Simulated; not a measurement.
# Simulated STM of Ni(100)-(3x1)-Br, hollow site

Wanted: filled- and empty-state images of Ni(100)-(3x1)-Br, hollow site.

Calculated with an electronic-structure code; plane-wave DFT, PBEsol, built-in PAW, in the first sound run; inputs show where later runs differ.

## 1. Starting point

The cell holds 13 atoms: 12 Ni and 1 Br. Cell: a = 7.467 Å, b = 2.489 Å, c = 24.039 Å, α = 90.0°, β = 90.0°, γ = 90.0°. Vacuum lies along c.

## 2. Relaxation

The structure is relaxed first, because levels and dipoles at a surface follow the positions of the outer atoms.

Contents of input.yaml:

```yaml
crystal:
  lattice:
    - [7.4670476093, 0.0, 0.0]
    - [0.0, 2.4890158698, 0.0]
    - [0.0, 0.0, 24.0390179078]
  atoms:
    - { symbol: Ni, position: [0.16666667, 0.5, 0.3535918161], spin: 0.7 }
    - { symbol: Ni, position: [0.5, 0.5, 0.3535918161], spin: 0.7 }
    - { symbol: Ni, position: [0.83333333, 0.5, 0.3535918161], spin: 0.7 }
    - { symbol: Ni, position: [0.0, 0.0, 0.4268061216], spin: 0.7 }
    - { symbol: Ni, position: [0.33333333, 0.0, 0.4268061216], spin: 0.7 }
    - { symbol: Ni, position: [0.66666667, 0.0, 0.4268061216], spin: 0.7 }
    - { symbol: Ni, position: [0.16666667, 0.5, 0.500020427], spin: 0.7 }
    - { symbol: Ni, position: [0.5, 0.5, 0.500020427], spin: 0.7 }
    - { symbol: Ni, position: [0.83333333, 0.5, 0.500020427], spin: 0.7 }
    - { symbol: Ni, position: [0.0, 0.0, 0.5732347325], spin: 0.7 }
    - { symbol: Ni, position: [0.33333333, 0.0, 0.5732347325], spin: 0.7 }
    - { symbol: Ni, position: [0.66666667, 0.0, 0.5732347325], spin: 0.7 }
    - { symbol: Br, position: [0.1666666667, 0.5, 0.6464081839] }
magnetization:
  spin_polarized: true
kpoints:
  mp_grid: { grid: [4, 11, 1] }
hamiltonian:
  xc: pbesol
scf:
  occupations: { method: fermi_dirac, width: 0.1 }
  convergence: { dr2_threshold: 1.0e-08 }
efield:
  axis: 3
  dipole_correction: true
  ramp_position: 0.97
  ramp_width: 0.06
relax:
  f_tol: 0.015
  max_steps: 90
  constraints: [{ sites: [0, 1, 2, 3, 4, 5] }]
output:
  write_potential: true
  write_density: true
  volumetric_format: npy
```

Command:

```sh
> dft run input.yaml --threads 4 --pin off --max-ram 12288MiB --backend cpu --events-out ev --progress --plain --runs-dir out
```

Numbers of over 12 decimals in the logs are rounded to 6 here.

Output:

```text
Engine: dft, x86_64-unknown-linux-gnu
Pseudopotentials: kind: paw
Pseudopotential: Ni, paw, valence charge 18, recommended cutoff 420 eV (normal), Ni.paw
Pseudopotential: Br, paw, valence charge 7, recommended cutoff 420 eV (normal), Br.paw
Functional definition: PBEsol
  exchange = pbesol_x
  correlation = pbesol_c
Crystal: 13 atoms, lattice volume = 446.780 Å³
Basis set: ecut = 420 eV, 8717 PW (Γ), exchange–correlation on 100×36×324 points (8 copies of the dense FFT grid, shifted against one another)
Bands: 139, of which v1, the nominal top of the filled ones, is band 112 counted from 1 (111 counted from 0)
Symmetry: 4 space group operations
k-points: 18 of 44
Non-local potential: Ni, projectors of the file, l = 0: 3, l = 1: 2, l = 2: 3, l = 3: 1
Non-local potential: Br, projectors of the file, l = 0: 2, l = 1: 2, l = 2: 2
PAW form: soft (Blöchl's): semilocal exchange-correlation on the pseudo side does not see the compensation charge
PAW frozen core: Ni, regenerated for the run's functional, and the local potential with it (the file was generated under x = pbe(κ = 0.804, μ = 0.219515), c = pbe(β = 0.066725))
PAW frozen core: Br, regenerated for the run's functional, and the local potential with it (the file was generated under x = pbe(κ = 0.804, μ = 0.219515), c = pbe(β = 0.066725))
PAW one-centre angular grid: Ni, 590 points (default); XC on 64 Gauss nodes
PAW one-centre angular grid: Br, 110 points (default); XC on 64 Gauss nodes
Initial density: superposition of atomic densities (neutral atoms: chi_scale 0, normalization atom)
Starting moments: Σ|m| = 8.4 μB on 12 of 13 sites
Initial wavefunctions: pseudopotential atomic-orbital guess
Functional: x = pbesol(κ = 0.804, μ = 0.123457), c = pbesol(β = 0.046)
SCF iter   1: F=—  HF=-72379.767906 eV  |F-HF|=—  |Δ(HF+E_count)|=         —  Δρ=2.45e-2 (↑1.49e-2 ↓2.45e-2)  dr2=3.46e1  dr2_m=4.59e-1  M=8.579 μB ∫|m|=8.954 μB  β_m=1.00  ethr=3.10e-3  p=0.000 e·Å  D=5.40e-7 V/Å  ΔV_dip=-0.00 eV  dr2_dipole=4.85e0  V_vac-E_F(+/−)=6.94/6.94 eV  ⟨swp⟩=10.6  Hψ=26477  notcnv=0  defer=268
Mixer restart at iter 1: flushing history
efield: sawtooth ramp at fractional position 0.9700 (set: `efield.ramp_position`, or a place that a band, a saddle search or an elastic batch's reference lends), width 0.0600; the density the first Hamiltonian is built on has a dipole p = 0.000 e·Å; the dipole correction subtracts the counter field D = 5.40e-7 V/Å, which shifts the + side's vacuum level by -0.00 eV against the − side's; the planar-averaged density in the ramp window peaks in size at 2.3e-5 e/Å³
preconditioner: auto → LDOS  [metal: Δε(μ)=0.008 eV  Ē_g=7.212 eV  σ=0.100 eV  W_gap=0.02  n_scr=78 (ndim 8)  ℏωp=19.8 eV  f_vac=0.609  D(μ)=24.29/eV (n_scr^D=252)]
spin=Collinear: LDOS preconditioning applied to the charge; magnetization (m = ρ↑ − ρ↓) channel mixes plain (no charge-response kernel on spin).
SCF iter   2: F=—  HF=-72379.938367 eV  |F-HF|=—  |Δ(HF+E_count)|=   1.70e-1  Δρ=1.80e-2 (↑1.80e-2 ↓1.49e-2)  dr2=9.99e0  dr2_m=2.22e-2  M=8.538 μB ∫|m|=9.262 μB  β_m=0.32  ethr=3.10e-3  p=0.037 e·Å  D=1.51e-2 V/Å  ΔV_dip=-0.36 eV  dr2_dipole=1.77e0  V_vac-E_F(+/−)=5.80/6.17 eV  ⟨swp⟩=2.6  Hψ=8476  notcnv=0  defer=404
density mixer auto → msr1: a metal under ldos (density of states about μ 3.60 of a free-electron gas's, 78 screened modes)
SCF iter   3: F=—  HF=-72385.151113 eV  |F-HF|=—  |Δ(HF+E_count)|=    5.21e0  Δρ=5.51e-3 (↑5.41e-3 ↓5.51e-3)  dr2=2.84e0  dr2_m=6.55e-3  M=8.562 μB ∫|m|=9.369 μB  β_m=0.37  ethr=3.10e-3  p=0.063 e·Å  D=2.56e-2 V/Å  ΔV_dip=-0.61 eV  dr2_dipole=7.30e-1  V_vac-E_F(+/−)=5.09/5.71 eV  ⟨swp⟩=2.4  Hψ=8156  notcnv=0  defer=397
SCF iter   4: F=—  HF=-72389.307919 eV  |F-HF|=—  |Δ(HF+E_count)|=    4.16e0  Δρ=6.76e-3 (↑3.32e-3 ↓6.76e-3)  dr2=4.67e-1  dr2_m=2.87e-2  M=8.339 μB ∫|m|=9.357 μB  β_m=0.69  ethr=1.27e-3  p=0.101 e·Å  D=4.08e-2 V/Å  ΔV_dip=-0.98 eV  dr2_dipole=7.23e-2  V_vac-E_F(+/−)=4.28/5.26 eV  ⟨swp⟩=3.1  Hψ=6532  notcnv=0  defer=389
SCF iter   5: F=—  HF=-72390.648966 eV  |F-HF|=—  |Δ(HF+E_count)|=    1.34e0  Δρ=4.68e-3 (↑3.46e-3 ↓4.68e-3)  dr2=1.65e-1  dr2_m=2.34e-2  M=7.968 μB ∫|m|=9.085 μB  β_m=0.69  ethr=2.09e-4  p=0.112 e·Å  D=4.54e-2 V/Å  ΔV_dip=-1.09 eV  dr2_dipole=1.91e-2  V_vac-E_F(+/−)=3.95/5.04 eV  ⟨swp⟩=3.1  Hψ=11040  notcnv=0  defer=420
SCF iter   6: F=—  HF=-72390.642621 eV  |F-HF|=—  |Δ(HF+E_count)|=         —  Δρ=5.15e-3 (↑2.41e-3 ↓5.15e-3)  dr2=7.27e-2  dr2_m=4.49e-2  M=7.728 μB ∫|m|=8.778 μB  β_m=0.69  ethr=7.41e-5  p=0.111 e·Å  D=4.51e-2 V/Å  ΔV_dip=-1.08 eV  dr2_dipole=7.39e-3  V_vac-E_F(+/−)=4.03/5.11 eV  ⟨swp⟩=2.1  Hψ=8794  notcnv=0  defer=418
SCF iter   7: F=—  HF=-72390.623521 eV  |F-HF|=—  |Δ(HF+E_count)|=   1.91e-2  Δρ=1.82e-3 (↑1.08e-3 ↓1.82e-3)  dr2=2.11e-2  dr2_m=3.15e-3  M=7.731 μB ∫|m|=8.744 μB  β_m=0.74  ethr=3.26e-5  p=0.103 e·Å  D=4.18e-2 V/Å  ΔV_dip=-1.01 eV  dr2_dipole=5.75e-4  V_vac-E_F(+/−)=4.04/5.05 eV  ⟨swp⟩=2.0  Hψ=7281  notcnv=0  defer=418
SCF iter   8: F=—  HF=-72390.633887 eV  |F-HF|=—  |Δ(HF+E_count)|=   1.04e-2  Δρ=9.80e-4 (↑8.73e-4 ↓9.80e-4)  dr2=1.02e-2  dr2_m=4.09e-4  M=7.694 μB ∫|m|=8.703 μB  β_m=0.58  ethr=9.44e-6  p=0.101 e·Å  D=4.11e-2 V/Å  ΔV_dip=-0.99 eV  dr2_dipole=9.75e-5  V_vac-E_F(+/−)=4.03/5.02 eV  ⟨swp⟩=2.0  Hψ=9236  notcnv=0  defer=418
SCF iter   9: F=—  HF=-72390.630855 eV  |F-HF|=—  |Δ(HF+E_count)|=   3.03e-3  Δρ=2.16e-4 (↑1.61e-4 ↓2.16e-4)  dr2=3.66e-4  dr2_m=3.30e-5  M=7.693 μB ∫|m|=8.701 μB  β_m=0.53  ethr=4.57e-6  p=0.101 e·Å  D=4.09e-2 V/Å  ΔV_dip=-0.98 eV  dr2_dipole=3.66e-6  V_vac-E_F(+/−)=4.03/5.01 eV  ⟨swp⟩=2.4  Hψ=9009  notcnv=0  defer=418
SCF iter  10: F=—  HF=-72390.630809 eV  |F-HF|=—  |Δ(HF+E_count)|=   4.66e-5  Δρ=1.06e-4 (↑1.01e-4 ↓1.06e-4)  dr2=5.31e-5  dr2_m=2.90e-5  M=7.690 μB ∫|m|=8.698 μB  β_m=0.51  ethr=1.64e-7  p=0.101 e·Å  D=4.08e-2 V/Å  ΔV_dip=-0.98 eV  dr2_dipole=2.01e-6  V_vac-E_F(+/−)=4.03/5.01 eV  ⟨swp⟩=2.8  Hψ=9285  notcnv=0  defer=418
SCF iter  11: F=—  HF=-72390.630806 eV  |F-HF|=—  |Δ(HF+E_count)|=   2.40e-6  Δρ=5.44e-5 (↑4.16e-5 ↓5.44e-5)  dr2=4.21e-6  dr2_m=8.45e-6  M=7.689 μB ∫|m|=8.698 μB  β_m=0.74  ethr=2.38e-8  p=0.101 e·Å  D=4.08e-2 V/Å  ΔV_dip=-0.98 eV  dr2_dipole=9.09e-8  V_vac-E_F(+/−)=4.03/5.01 eV  ⟨swp⟩=2.0  Hψ=7371  notcnv=0  defer=418
[...]
SCF iter   4: F=—  HF=-72390.789186 eV  |F-HF|=—  |Δ(HF+E_count)|=   3.68e-5  Δρ=8.72e-5 (↑8.72e-5 ↓6.66e-5)  dr2=2.55e-5  dr2_m=1.83e-5  M=7.761 μB ∫|m|=8.750 μB  β_m=0.51  ethr=9.76e-8  p=0.087 e·Å  D=3.53e-2 V/Å  ΔV_dip=-0.85 eV  dr2_dipole=1.78e-6  V_vac-E_F(+/−)=4.16/5.01 eV  ⟨swp⟩=2.0  Hψ=6507  notcnv=0  defer=421
SCF iter   5: F=—  HF=-72390.789216 eV  |F-HF|=—  |Δ(HF+E_count)|=   3.01e-5  Δρ=3.83e-5 (↑3.83e-5 ↓2.66e-5)  dr2=7.82e-6  dr2_m=2.23e-6  M=7.762 μB ∫|m|=8.752 μB  β_m=0.51  ethr=1.14e-8  p=0.087 e·Å  D=3.52e-2 V/Å  ΔV_dip=-0.85 eV  dr2_dipole=1.03e-6  V_vac-E_F(+/−)=4.16/5.01 eV  ⟨swp⟩=2.2  Hψ=9088  notcnv=0  defer=421
SCF iter   6: F=—  HF=-72390.789216 eV  |F-HF|=—  |Δ(HF+E_count)|=   2.34e-7  Δρ=2.57e-5 (↑1.29e-5 ↓2.57e-5)  dr2=2.46e-6  dr2_m=1.25e-6  M=7.763 μB ∫|m|=8.753 μB  β_m=0.53  ethr=3.51e-9  p=0.087 e·Å  D=3.52e-2 V/Å  ΔV_dip=-0.85 eV  dr2_dipole=2.54e-7  V_vac-E_F(+/−)=4.16/5.01 eV  ⟨swp⟩=3.0  Hψ=9184  notcnv=0  defer=421
SCF iter   7: F=—  HF=-72390.789218 eV  |F-HF|=—  |Δ(HF+E_count)|=   1.06e-6  Δρ=1.12e-5 (↑1.12e-5 ↓7.02e-6)  dr2=2.60e-7  dr2_m=3.11e-7  M=7.763 μB ∫|m|=8.754 μB  β_m=0.60  ethr=1.11e-9  p=0.087 e·Å  D=3.52e-2 V/Å  ΔV_dip=-0.85 eV  dr2_dipole=1.43e-8  V_vac-E_F(+/−)=4.16/5.01 eV  ⟨swp⟩=2.6  Hψ=7682  notcnv=0  defer=421
SCF iter   8: F=—  HF=-72390.789218 eV  |F-HF|=—  |Δ(HF+E_count)|=   3.75e-7  Δρ=5.20e-6 (↑5.20e-6 ↓3.68e-6)  dr2=1.37e-7  dr2_m=4.49e-8  M=7.764 μB ∫|m|=8.754 μB  β_m=0.62  ethr=1.17e-10  p=0.087 e·Å  D=3.52e-2 V/Å  ΔV_dip=-0.85 eV  dr2_dipole=5.99e-10  V_vac-E_F(+/−)=4.16/5.01 eV  ⟨swp⟩=2.6  Hψ=9495  notcnv=0  defer=421
SCF iter   9: F=—  HF=-72390.789218 eV  |F-HF|=—  |Δ(HF+E_count)|=   9.46e-8  Δρ=3.26e-6 (↑2.40e-6 ↓3.26e-6)  dr2=8.22e-8  dr2_m=7.77e-9  M=7.764 μB ∫|m|=8.754 μB  β_m=0.54  ethr=6.13e-11  p=0.087 e·Å  D=3.52e-2 V/Å  ΔV_dip=-0.85 eV  dr2_dipole=4.39e-9  V_vac-E_F(+/−)=4.16/5.01 eV  ⟨swp⟩=2.2  Hψ=9043  notcnv=0  defer=421
SCF iter  10: F=—  HF=-72390.789218 eV  |F-HF|=—  |Δ(HF+E_count)|=   1.50e-8  Δρ=1.02e-6 (↑1.02e-6 ↓1.01e-6)  dr2=6.82e-9  dr2_m=1.63e-9  M=7.764 μB ∫|m|=8.754 μB  β_m=0.52  ethr=3.69e-11  p=0.087 e·Å  D=3.52e-2 V/Å  ΔV_dip=-0.85 eV  dr2_dipole=2.42e-13  V_vac-E_F(+/−)=4.16/5.01 eV  ⟨swp⟩=2.4  Hψ=8832  notcnv=0  defer=421
SCF iter  11: F=-72390.789218 eV  HF=-72390.789218 eV  |F-HF|=5.53e-10  |Δ(HF+E_count)|=   4.00e-9  Δρ=7.55e-7 (↑2.41e-7 ↓7.55e-7)  dr2=3.99e-9  dr2_m=5.09e-10  M=7.764 μB ∫|m|=8.754 μB  ethr=3.06e-12  p=0.087 e·Å  D=3.52e-2 V/Å  ΔV_dip=-0.85 eV  dr2_dipole=2.51e-10  V_vac-E_F(+/−)=4.16/5.01 eV  ⟨swp⟩=6.8  Hψ=34076  notcnv=0
SCF 5 converged in 11 iterations: F = -72390.789218 eV  dr2 = 3.99e-9
relax step   5: F+E_penalty+E_count = -72390.78921802 eV  Δ(F+E_penalty+E_count) = -6.145e-4 eV  max|allowed force component| = 5.415e-3 eV/Å  Δτ_max = 0.0238 Å  (11 SCF iters, accepted)
NSCF: frozen V_eff on 18 k-points
the band table was solved once a step of the walk had ended and its energy, with any forces and stress, was formed, with the checks that follow a solve (26565 applications of the Hamiltonian). They found nothing against the state; the energy, forces and stress were not computed again (output.eigenvalues in the input reference)
WARN: The output density's exchange-correlation potential varies sharply where the density is thin. Do not read a vacuum level from v_tot or v_xc, or from such a field of the output density. On a cell that repeats whose density bears no net charge and no dipole along the vacuum's axis use v_es (v_loc + v_h of the components); under efield.dipole_correction with no amplitude use v_es + v_field, which holds any externa [...]
SCF converged after 11 iterations
Magnetization: 7.7641 μB (115.3820 up, 107.6180 down)
Absolute magnetization: 8.7619 μB (∫|ρ↑−ρ↓|, with the PAW one-centre terms)
Spin contamination: 0.0957 ħ² per cell (⟨S²⟩ above its minimum at these occupations)
Per-site moments (μB) at R_I (Å): [(0.737863, 1.026719), (0.751445, 1.026719), (0.751445, 1.026719), (0.677387, 1.009650), (0.677387, 1.009650), (0.656777, 1.014948), (0.709996, 1.009650), (0.671064, 0.989097), (0.671064, 0.989097), (0.565460, 0.993002), (0.565460, 0.993002), (0.726732, 0.989097), (0.024302, 1.026719)]
Free energy (F): -72390.789218 eV
Harris-Foulkes:  -72390.789218 eV  (|F-HF|=5.53e-10)
Internal energy: -72390.074733 eV  (E = F + TS)
E sigma→0 (E₀):  -72390.431976 eV
Entropy (-TS):   -0.714485 eV (-54.960 meV/atom)
Fermi energy:    2.700799 eV
Dipole field:    D = 0.035221 V/Å  (p = 0.086962 e·Å, saw-weighted, corrected)
Work function:   Φ+ = 4.1595 eV   Φ− = 5.0062 eV
Levels:          The Fermi level and band energies are counted from a zero that moves with the ramp; work functions are not
--- Per-component energies (eV) ---
  E_band       = -6743.564553
  E_kinetic    = 3522.883974
  E_local      = -524225.989824  (includes V_loc(G=0)·N_el)
  E_nonlocal   = 7734.555660
  E_hartree    = 256973.918547
  E_xc         = -1265.927790
  E_vxc        = -1403.423416  (∫ρ·V_xc dr)
  E_paw        = -21360.525092  (= ΣΔE_a)
  E_vpaw       = -6325.660639  (= ΣTr[D̂ρ^β])
  E_aug_tail   = 0.006201  (compensation charges beyond the density's cutoff)
  E_efield     = 0.001531  (sawtooth field / dipole correction)
  E_vefield    = 6.208127  (∫n·V_field dr)
  E_ewald      = 206228.542322
  E_core_change = 2.459736  (= ΣΔE_core)
  E_smearing   = -0.714485  (= −TS)
  E_closure    = 0.000000  (closes the sum)
  Σ components = -72390.789218   (vs F -72390.789218, Δ=0.00e0)
--- Forces (eV/Å), atoms counted from 1 ---
  atom   1  Ni     0.00000000     0.00000000     0.65210597
  atom   2  Ni    -0.00260479     0.00000000     0.66403442
  atom   3  Ni     0.00260479     0.00000000     0.66403442
  atom   4  Ni    -0.00770777     0.00000000    -0.67820926
  atom   5  Ni     0.00770777     0.00000000    -0.67820926
  atom   6  Ni     0.00000000     0.00000000    -0.62888882
  atom   7  Ni     0.00000000     0.00000000     0.00419652
  atom   8  Ni    -0.00244787     0.00000000    -0.00143324
  atom   9  Ni     0.00244787     0.00000000    -0.00143324
  atom  10  Ni    -0.00541543     0.00000000     0.00151010
  atom  11  Ni     0.00541543     0.00000000     0.00151010
  atom  12  Ni     0.00000000     0.00000000     0.00324584
  atom  13  Br     0.00000000     0.00000000    -0.00248854
  max |Σ_I F_I| component: 2.50e-5 eV/Å
--- Band table (eV; the first three rows and the last of 36) ---
  k-point 0 ↑: bands = [... 108 lower, 1.9360, 1.9387, 2.0542, 2.0618, 2.0648, 2.1281, 2.1516, 2.1730, ... 23 higher]
  k-point 1 ↑: bands = [... 108 lower, 1.9086, 1.9315, 1.9718, 2.0454, 2.0580, 2.1199, 2.1367, 2.2068, ... 23 higher]
  k-point 2 ↑: bands = [... 108 lower, 1.8761, 1.8887, 1.9118, 1.9663, 2.0960, 2.1172, 2.1517, 2.2074, ... 23 higher]
  k-point 17 ↓: bands = [... 108 lower, 2.9447, 3.0092, 3.1980, 3.3295, 3.8150, 3.8911, 4.3435, 4.5270, ... 23 higher]
--- Relaxed structure (5 steps of the walk, 5 accepted, 0 SCFs on fresh bases) ---
  F+E_penalty+E_count = -72390.78921802 eV   max|allowed force component| = 5.415e-3 eV/Å
  atoms:
    - { symbol: Ni, position: [0.166667, 0.5, 0.3535918161] }
    - { symbol: Ni, position: [0.500000, 0.5, 0.3535918161] }
    - { symbol: Ni, position: [0.833333, 0.5, 0.3535918161] }
    - { symbol: Ni, position: [1.6666666615193184e-9, 0.0, 0.4268061216] }
    - { symbol: Ni, position: [0.333333, 0.0, 0.4268061216] }
    - { symbol: Ni, position: [0.666667, 0.0, 0.4268061216] }
    - { symbol: Ni, position: [0.166667, 0.5, 0.497565] }
    - { symbol: Ni, position: [0.498330, 0.5, 0.497953] }
    - { symbol: Ni, position: [0.835003, 0.5, 0.497953] }
    - { symbol: Ni, position: [-0.00563773, 0.0, 0.567937] }
    - { symbol: Ni, position: [0.338971, 0.0, 0.567937] }
    - { symbol: Ni, position: [0.666667, 0.0, 0.565296] }
    - { symbol: Br, position: [0.166667, 0.5, 0.646599] }
```

The job ended after 4.8 min (4 threads of Intel Xeon Platinum 8375C at 2.90GHz (Ice Lake), shared host; peak memory 2.5 GiB; 19 min of CPU time).

Step by step:

```csv
step,energy less that of the first step (eV),largest force component (eV/Å)
1,0.0000,0.7832
2,-0.0922,0.4943
3,-0.1545,0.1090
4,-0.1578,0.0363
5,-0.1584,0.0054
```

The run keeps the 4 symmetry operations that it works with, so distortions that break them were not tested.

The atoms that moved most (Å):

```csv
atom,dx,dy,dz,length
Ni12,0.000,0.000,-0.191,0.191
Ni11,0.042,0.000,-0.127,0.134
Ni10,-0.042,0.000,-0.127,0.134
Ni7,0.000,0.000,-0.059,0.059
Ni9,0.012,0.000,-0.050,0.051
Ni8,-0.012,0.000,-0.050,0.051
```

Numbers from this step:

```yaml
energy_at_zero_smearing: -72390.4320 eV
total_moment: 7.764 μB
work_function_upper_face: 4.159 eV
work_function_lower_face: 5.006 eV
dipole_along_the_normal: 0.08696 e·Å
step_between_the_vacuum_levels: -0.8467 eV
```

Site moment by atom:

```csv
atom,site moment (μB)
Ni1,0.738
Ni2,0.751
Ni3,0.751
Ni4,0.677
Ni5,0.677
Ni6,0.657
Ni7,0.710
Ni8,0.671
Ni9,0.671
Ni10,0.565
Ni11,0.565
Ni12,0.727
Br13,0.024
```

The relaxation took 5 steps and lowered the energy by 0.16 eV; the largest force on the free atoms ends at 0.0054 eV/Å.

The work function of the upper face is 4.16 eV.

(Part 1 of 3 ends here.)

[Logs are printed without paths, hosts, clocks, repeated set-up lines and the standing remarks that a program may print on its own settings, such as how far it seeks lower states.]

[Hosts, paths, dates, database ids (printed as entryN), source tags and the programs' standing remarks are cut or masked in the printed files.]
